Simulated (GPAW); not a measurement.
## GeSe (honeycomb monolayer): G0W0 on several meshes in GPAW

Aim: the GW shift of GeSe (honeycomb monolayer) against the k mesh.

Main program and level: GPAW 26.7.0; LDA and many-body steps on it, plane waves.

### Step 1. Set-up

The cell holds 2 atoms: 1 Ge and 1 Se. Cell: a = 3.545 Å, b = 3.545 Å, c = 11.400 Å, α = 90.0°, β = 90.0°, γ = 120.0°. Vacuum lies along c.

As a file:

```cif
data_structure
_symmetry_space_group_name_H-M 'P 1'
_symmetry_Int_Tables_number 1
_cell_length_a 3.5450
_cell_length_b 3.5450
_cell_length_c 11.4000
_cell_angle_alpha 90.000
_cell_angle_beta 90.000
_cell_angle_gamma 120.000
_cell_volume 124.07
loop_
_atom_site_label
_atom_site_type_symbol
_atom_site_fract_x
_atom_site_fract_y
_atom_site_fract_z
_atom_site_occupancy
Ge1 Ge 0.33333 0.66667 0.43653 1
Se2 Se 0.66667 0.33333 0.56346 1
```

The structure was relaxed with LDA. The runs that relaxed it are not among those shown.

### Step 2. Empty states on the mesh, 12×12×1 mesh, 211 bands

This step: GPAW 26.7.0; DFT, LDA, plane waves, PAW.

The sums over transitions need many empty states on a uniform mesh; this step solves for them.

File run.py:

```python
import json
import numpy as np
from gpaw.mpi import world
from gpaw import GPAW

calc = GPAW('gs.gpw').fixed_density(kpts={'size': (12, 12, 1), 'gamma': True},
    parallel={'domain': 1, 'band': 1},
    txt='nscf.txt')
calc.diagonalize_full_hamiltonian(nbands=211)
calc.write('full.gpw', mode='all')
res = {}
kpts = calc.get_ibz_k_points()
res['kpts'] = kpts
res['eigenvalues'] = [calc.get_eigenvalues(kpt=k) for k in range(len(kpts))]
res['n_electrons'] = calc.get_number_of_electrons()

if world.rank == 0:
    with open('result.json', 'w') as f:
        json.dump(res, f, default=lambda x: x.tolist())
```

On the command line:

```bash
$ mpirun -n 4 gpaw python run.py
```

Numbers of over 12 decimals in the logs are rounded to 6 here.

What it wrote:

```text
Diagonalizing LCAO Hamiltonian
Converting LCAO to pw mode
convergence criteria:
- Maximum integral of absolute [eigenst]ate change: 4e-08 eV^2 / valence electron
maximum number of iterations: 100

SCF iterations
|iter     |     time |      energy | eigst |  dens |
|iter:   1|  |             | +1.11 |       |
|iter:   2|  |             | -0.07 |       |
|iter:   3|  |             | -1.39 |       |
[...]
|iter:   8|  |             | -5.78 |       |
|iter:   9|  |             | -6.64 |       |
|iter:  10|  |             | -7.59c|       |
SCF steps: 10
  __  _  _
 | _ |_)|_||  |
 |__||  | ||/\| - 26.7.0

Input parameters:
  mode=PW(ecut=450.000000),
  convergence={'density': 1e-06, 'bands': -3},
  gpts=array([18, 18, 56]),
  kpts=MonkhorstPack(size=(12, 12, 1), gamma=True),
  maxiter=100,
  nbands=12,
  occupations=Occupations(name='fermi-dirac', width=0.001, fixmagmom=False),
  parallel={'domain': 1, 'band': 1},
  xc=XC(name='LDA')
Matrix size: 2689x2689
# Writing to full.gpw (mode='all')
  [... matrices ...]

timing:  # [seconds]
  Total: 89.902  # ━━━━━━━━━━━━━━━━━━━━━━━━━━━━━━━━━━━━━━━━━━━━━━━━━━━━━━━━━━
```

Run time: 95 s. Hardware: 4 MPI ranks of Arm Neoverse V1, shared host; peak memory 3 GiB.

Numbers from this step:

```
gap                                                           : 2.116 eV
k of the valence top                                          : 0, 0, 0
k of the conduction bottom                                    : 0.3333, 0, 0
least direct gap                                              : 2.530 eV
k points computed                                             : 19
lowest point of the top converged band, above the valence top : 76.3861 eV
```

On this mesh the gap is 2.116 eV.

### Step 3. 12×12×1

Now the one-shot GW correction: screening in the RPA, then the self-energy of the levels asked for.

This step: G0W0 on LDA, plane waves, PAW.

File run.py:

```python
import json
import numpy as np
from gpaw.mpi import world
from gpaw.response.g0w0 import G0W0

gw = G0W0('full.gpw',
    filename='gw',
    kpts=[0, 8],
    bands=(3, 7),
    ecut=48,
    nbands=93,
    truncation='2D',
    integrate_gamma='sphere',
    q0_correction=True,
    frequencies={'type': 'nonlinear', 'domega0': 0.15, 'omega2': 15.0},
    eta=0.1,
    nblocksmax=True)
gw.calculate()
res = {mode: {k: v for k, v in r.items() if k != 'sigma_eskwn'}
       for mode, r in gw.all_results.items()}

if world.rank == 0:
    with open('result.json', 'w') as f:
        json.dump(res, f, default=lambda x: x.tolist())
```

On the command line:

```bash
$ mpirun -n 4 gpaw python run.py
```

What it wrote:

```text
Using integrator: PointIntegrator
NonLinearFrequencyDescriptor(from 0.000 to 62.662 eV, 154 points)
Nonperiodic BCs:  [False False  True]
Using integrator: PointIntegrator
NonLinearFrequencyDescriptor(from 0.000 to 62.662 eV, 154 points)
Nonperiodic BCs:  [False False  True]
Applying analytical 2D correction to W:
    Evaluating Gamma point contribution to W on a 11x11x1 grid
  ___  _ _ _
 |   || | | |
 | | || | | |
 |__ ||_____|
 |___|

BZ k-points: Symmetries present (total): 6

  [... matrices ...]
144 k-points: 12 x 12 x 1 Monkhorst-Pack grid + [1/24,1/24,0.000000]
19 k-points in the irreducible part of the Brillouin zone
       k-points in crystal coordinates                weights
   0:    -0.00000000   -0.00000000    0.00000000          1/144
   1:     0.08333333   -0.00000000    0.00000000          6/144
   2:     0.16666667   -0.08333333    0.00000000          6/144
   3:     0.16666667   -0.00000000    0.00000000          6/144
   4:     0.25000000   -0.08333333    0.00000000         12/144
   5:     0.25000000   -0.00000000    0.00000000          6/144
   6:     0.33333333   -0.16666667    0.00000000          6/144
   7:     0.33333333   -0.08333333    0.00000000         12/144
   8:     0.33333333   -0.00000000    0.00000000          6/144
   9:     0.33333333    0.33333333    0.00000000          2/144
          ...
  18:     0.50000000    0.50000000    0.00000000          3/144

Distributing spins, k-points and bands (1 x 2 x 4) over 1 process
Number of blocks: 4

Quasi particle states:
k-points (IBZ indices): [0, 8]
Band range: (3, 7)
  [... matrices ...]
Computational parameters:
Plane wave cut-off: 48 eV
Number of bands: 93
Coulomb cutoff: 2D
Broadening: 0.1 eV

fxc modes: GW
Kernel: RPA
Using full-frequency real axis integration
Summing all q:

Calculating screened Coulomb potential
2D Coulomb truncation
NonLinearFrequencyDescriptor(from 0.000 to 62.662 eV, 154 points)
Removing empty qpoint cache files...

Calculating chi0 body with:
    Ground state adapter containing:
    Number of spins: 1
    Number of kpoints: 144
    Number of irreducible kpoints: 19
    Number of completely occupied states: 5
    Number of partially occupied states: 5
    Occupied states memory: 1.38427734375 M / cpu

    Linear response parametrization:
    q_c: [-2.0816681711721685e-17, -2.0816681711721685e-17, 0.0]
    Number of frequency points: 154
    Planewave cutoff: 48.0
    Number of bands: 93
    Number of planewaves: 85
    Broadening (eta): 0.1
    comm.size: 4
    kncomm.size: 1
    blockcomm.size: 4

    Memory estimate of potentially large arrays:
        chi0_wGG: 4.244423 M / cpu
Integrating chi0 body.

Symmetries of q_c:
    Direct symmetries (Uq -> q): 6
    Indirect symmetries (TUq -> q): 6
In total 12 allowed symmetries.

  [... matrices ...]
19 groups of equivalent kpoints. 86.805556% reduction.

Integral kind: spectral function
Integrating chi0 head and wings.

Symmetries of q_c:
    Direct symmetries (Uq -> q): 6
    Indirect symmetries (TUq -> q): 6
In total 12 allowed symmetries.

  [... matrices ...]
19 groups of equivalent kpoints. 86.805556% reduction.

Integral kind: spectral function wings

Calculating chi0 body with:
    Ground state adapter containing:
    Number of spins: 1
    Number of kpoints: 144
    Number of irreducible kpoints: 19
    Number of completely occupied states: 5
    Number of partially occupied states: 5
[... the further q-points ...]

Results:
f:      Occupation numbers
eps:     KS-eigenvalues [eV]
vxc:     KS vxc [eV]
exx:     Exact exchange [eV]
sigma:   Self-energies [eV]
dsigma:  Self-energy derivatives
Z:       Renormalization factors
qp:      QP-energies [eV]

k-point 0 (0): (-0.000, -0.000, 0.000)                GW
band       f     eps     vxc     exx   sigma  dsigma       Z      qp
                                                                   GW
   3   1.000  -1.942 -16.090 -17.641   1.427  -0.323   0.756  -2.035
   4   1.000  -1.942 -16.090 -17.641   1.427  -0.323   0.756  -2.035
   5   0.000   0.783 -13.335  -8.986  -2.701  -0.283   0.779   2.068
   6   0.000   2.891 -14.082  -8.881  -3.394  -0.383   0.723   4.196

k-point 1 (8): (0.333, -0.000, 0.000)                GW
band       f     eps     vxc     exx   sigma  dsigma       Z      qp
                                                                   GW
   3   1.000  -3.244 -15.106 -17.180   1.786  -0.356   0.737  -3.457
   4   1.000  -2.356 -13.987 -15.810   1.430  -0.361   0.735  -2.645
   5   0.000   0.175 -11.728  -7.836  -2.534  -0.300   0.769   1.219
   6   0.000   2.430 -11.683  -7.090  -3.196  -0.342   0.745   3.470
```

Elapsed: 2.4 min, on 4 MPI ranks; peak memory 1.5 GiB.

Numbers from this step:

| Quantity | Value |
| --- | --- |
| G0W0 gap on the points computed | 3.254 eV |
| least direct G0W0 gap on the computed points | 3.864 eV |
| Z at the valence top | 0.7560 |
| Z at the conduction bottom | 0.7690 |
| starting gap on the mesh | 2.116 eV |
| k of the valence top | 0, 0, 0 |
| k of the conduction bottom | 0.3333, 0, 0 |

The gap on the mesh goes from 2.12 eV to 3.25 eV, a correction of +1.14 eV.

### Step 4. Empty states on the mesh, 6×6×1 mesh, 103 bands

This step: DFT, LDA, plane waves, PAW.

File run.py:

```python
import json
import numpy as np
from gpaw.mpi import world
from gpaw import GPAW

calc = GPAW('gs.gpw').fixed_density(kpts={'size': (6, 6, 1), 'gamma': True},
    nbands=120,
    convergence={'bands': 103},
    txt='nscf.txt')
calc.write('full.gpw', mode='all')
res = {}
kpts = calc.get_ibz_k_points()
res['kpts'] = kpts
res['eigenvalues'] = [calc.get_eigenvalues(kpt=k) for k in range(len(kpts))]
res['n_electrons'] = calc.get_number_of_electrons()

if world.rank == 0:
    with open('result.json', 'w') as f:
        json.dump(res, f, default=lambda x: x.tolist())
```

On the command line:

```bash
$ mpirun -n 4 gpaw python run.py
```

What it wrote:

```text
Diagonalizing LCAO Hamiltonian
Converting LCAO to pw mode
convergence criteria:
- Maximum integral of absolute [eigenst]ate change: 4e-08 eV^2 / valence electron
maximum number of iterations: 100

SCF iterations
|iter     |     time |      energy | eigst |  dens |
|iter:   1|  |             | +4.42 |       |
|iter:   2|  |             | +3.18 |       |
|iter:   3|  |             | +2.06 |       |
[...]
|iter:  14|  |             | -6.41 |       |
|iter:  15|  |             | -7.03 |       |
|iter:  16|  |             | -7.61c|       |
SCF steps: 16
  __  _  _
 | _ |_)|_||  |
 |__||  | ||/\| - 26.7.0

Input parameters:
  mode=PW(ecut=450.000000),
  convergence={'bands': 103},
  gpts=array([18, 18, 56]),
  kpts=MonkhorstPack(size=(6, 6, 1), gamma=True),
  maxiter=100,
  nbands=120,
  occupations=Occupations(name='fermi-dirac', width=0.001, fixmagmom=False),
  parallel={},
  xc=XC(name='LDA')
# Writing to full.gpw (mode='all')
  [... matrices ...]

timing:  # [seconds]
  Total: 0.037  # ━━━━━━━━━━━━━━━━━━━━━━━━━━━━━━━━━━━━━━━━━━━━━━━━━━━━━━━━━━━
```

Wall time 21 s (4 MPI ranks); peak memory 0.76 GiB.

Numbers from this step:

* gap: 2.116 eV
* k of the valence top: 0, 0, 0
* k of the conduction bottom: 0.3333, 0, 0
* least direct gap: 2.530 eV
* k points computed: 7
* lowest point of the top converged band, above the valence top: 47.35 eV

On this mesh the gap is 2.116 eV.

### Step 5. 6×6×1

This step: G0W0 on LDA, plane waves, PAW.

File run.py:

```python
import json
import numpy as np
from gpaw.mpi import world
from gpaw.response.g0w0 import G0W0

gw = G0W0('full.gpw',
    filename='gw',
    kpts=[0, 3],
    bands=(3, 7),
    ecut=48,
    nbands=93,
    truncation='2D',
    integrate_gamma='sphere',
    q0_correction=True,
    frequencies={'type': 'nonlinear', 'domega0': 0.15, 'omega2': 15.0},
    eta=0.1,
    nblocksmax=True)
gw.calculate()
res = {mode: {k: v for k, v in r.items() if k != 'sigma_eskwn'}
       for mode, r in gw.all_results.items()}

if world.rank == 0:
    with open('result.json', 'w') as f:
        json.dump(res, f, default=lambda x: x.tolist())
```

On the command line:

```bash
$ mpirun -n 4 gpaw python run.py
```

What it wrote:

```text
Using integrator: PointIntegrator
NonLinearFrequencyDescriptor(from 0.000 to 61.556 eV, 153 points)
Nonperiodic BCs:  [False False  True]
Using integrator: PointIntegrator
NonLinearFrequencyDescriptor(from 0.000 to 61.556 eV, 153 points)
Nonperiodic BCs:  [False False  True]
Applying analytical 2D correction to W:
    Evaluating Gamma point contribution to W on a 21x21x1 grid
  ___  _ _ _
 |   || | | |
 | | || | | |
 |__ ||_____|
 |___|

BZ k-points: Symmetries present (total): 6

  [... matrices ...]
36 k-points: 6 x 6 x 1 Monkhorst-Pack grid + [1/12,1/12,0.000000]
7 k-points in the irreducible part of the Brillouin zone
       k-points in crystal coordinates                weights
   0:     0.00000000    0.00000000    0.00000000          1/36
   1:     0.16666667    0.00000000    0.00000000          6/36
   2:     0.33333333   -0.16666667    0.00000000          6/36
   3:     0.33333333    0.00000000    0.00000000          6/36
   4:     0.33333333    0.33333333    0.00000000          2/36
   5:     0.50000000    0.33333333    0.00000000         12/36
   6:     0.50000000    0.50000000    0.00000000          3/36

Distributing spins, k-points and bands (1 x 2 x 4) over 1 process
Number of blocks: 4

Quasi particle states:
k-points (IBZ indices): [0, 3]
Band range: (3, 7)
  [... matrices ...]
Computational parameters:
Plane wave cut-off: 48 eV
Number of bands: 93
Coulomb cutoff: 2D
Broadening: 0.1 eV

fxc modes: GW
Kernel: RPA
Using full-frequency real axis integration
Summing all q:

Calculating screened Coulomb potential
2D Coulomb truncation
NonLinearFrequencyDescriptor(from 0.000 to 61.556 eV, 153 points)
Removing empty qpoint cache files...

Calculating chi0 body with:
    Ground state adapter containing:
    Number of spins: 1
    Number of kpoints: 36
[...]
q_c: [1.3877787807814457e-17, 1.3877787807814457e-17, 0.0]
    Number of frequency points: 153
    Planewave cutoff: 48.0
    Number of bands: 93
    Number of planewaves: 85
    Broadening (eta): 0.1
    comm.size: 4
    kncomm.size: 1
    blockcomm.size: 4

    Memory estimate of potentially large arrays:
        chi0_wGG: 4.216862 M / cpu
Integrating chi0 body.

Symmetries of q_c:
    Direct symmetries (Uq -> q): 6
    Indirect symmetries (TUq -> q): 6
In total 12 allowed symmetries.

  [... matrices ...]
7 groups of equivalent kpoints. 80.555556% reduction.

Integral kind: spectral function
Integrating chi0 head and wings.

Symmetries of q_c:
    Direct symmetries (Uq -> q): 6
    Indirect symmetries (TUq -> q): 6
In total 12 allowed symmetries.

  [... matrices ...]
7 groups of equivalent kpoints. 80.555556% reduction.

Integral kind: spectral function wings

Calculating chi0 body with:
    Ground state adapter containing:
    Number of spins: 1
    Number of kpoints: 36
    Number of irreducible kpoints: 7
    Number of completely occupied states: 5
    Number of partially occupied states: 5
[... the further q-points ...]

Results:
f:      Occupation numbers
eps:     KS-eigenvalues [eV]
vxc:     KS vxc [eV]
exx:     Exact exchange [eV]
sigma:   Self-energies [eV]
dsigma:  Self-energy derivatives
Z:       Renormalization factors
qp:      QP-energies [eV]

k-point 0 (0): (0.000, 0.000, 0.000)                GW
band       f     eps     vxc     exx   sigma  dsigma       Z      qp
                                                                   GW
   3   1.000  -1.942 -16.090 -17.735   1.465  -0.308   0.764  -2.080
   4   1.000  -1.942 -16.090 -17.735   1.465  -0.309   0.764  -2.080
   5   0.000   0.783 -13.335  -8.880  -2.767  -0.293   0.773   2.089
[...]
k-point 1 (3): (0.333, 0.000, 0.000)                GW
band       f     eps     vxc     exx   sigma  dsigma       Z      qp
                                                                   GW
[...]
5   0.000   0.175 -11.728  -7.797  -2.548  -0.308   0.765   1.232
   6   0.000   2.430 -11.683  -7.075  -3.180  -0.349   0.741   3.488
```

Run time: 20 s. Hardware: 4 MPI ranks; peak memory 1.2 GiB; 81 s of CPU time.

This step gave:

| Quantity | Value |
| --- | --- |
| G0W0 gap on the points computed | 3.312 eV |
| least direct G0W0 gap on the computed points | 3.906 eV |
| Z at the valence top | 0.7642 |
| Z at the conduction bottom | 0.7646 |
| starting gap on the mesh | 2.116 eV |
| k of the valence top | 0, 0, 0 |
| k of the conduction bottom | 0.3333, 0, 0 |

Against G0W0 in GPAW (12×12×1 mesh, 93 bands, screening to 48 eV, full frequency, Hilbert transform), the gap moves by +0.057 eV.

### Step 6. The runs together

Times are wall times on 4 MPI ranks of Arm Neoverse V1, shared host, good to a factor of about two.

```tsv
run	mesh	bands	screening cutoff (eV)	DFT gap (eV)	gap on the mesh (eV)	direct (eV)	time
12×12×1	12×12×1	93	48	2.116	3.254	3.864	2.4 min
6×6×1	6×6×1	93	48	2.116	3.312	3.906	20 s
```

### Step 7. What came out

* 12×12×1: 3.254 eV
* 6×6×1: 3.312 eV
* known limits: not at the basis limit; no spin-orbit coupling

6×6×1: +0.057 eV against 12×12×1. Bands and cutoff are finite, so the gap is not at the basis limit. The miss can reach some tenths of an eV and take either sign; the mesh is an error of its own. These stock PAW sets were not made for GW; the filled d or f shell of Ge and Se lies in the frozen core, which bears on start and correction. In the G0W0 runs levels were corrected at 2 k points alone, so a gap called «on the mesh» is the least over those, and an edge elsewhere would be missed. The many-body steps are scalar-relativistic: spin-orbit coupling is not in them.

[Paths, hosts, dates, memory and timing lines, banners, echoed tables and standing remarks are left out of the program output.]

[Logs are printed without paths, hosts, clocks, repeated set-up lines and the standing remarks that a program may print on its own settings, such as how far it seeks lower states.]

[Runs of the session that timed out or met a known fault of the program may be left out.]

[Hosts, paths, dates, database ids (printed as entryN), source tags and the programs' standing remarks are cut or masked in the printed files.]
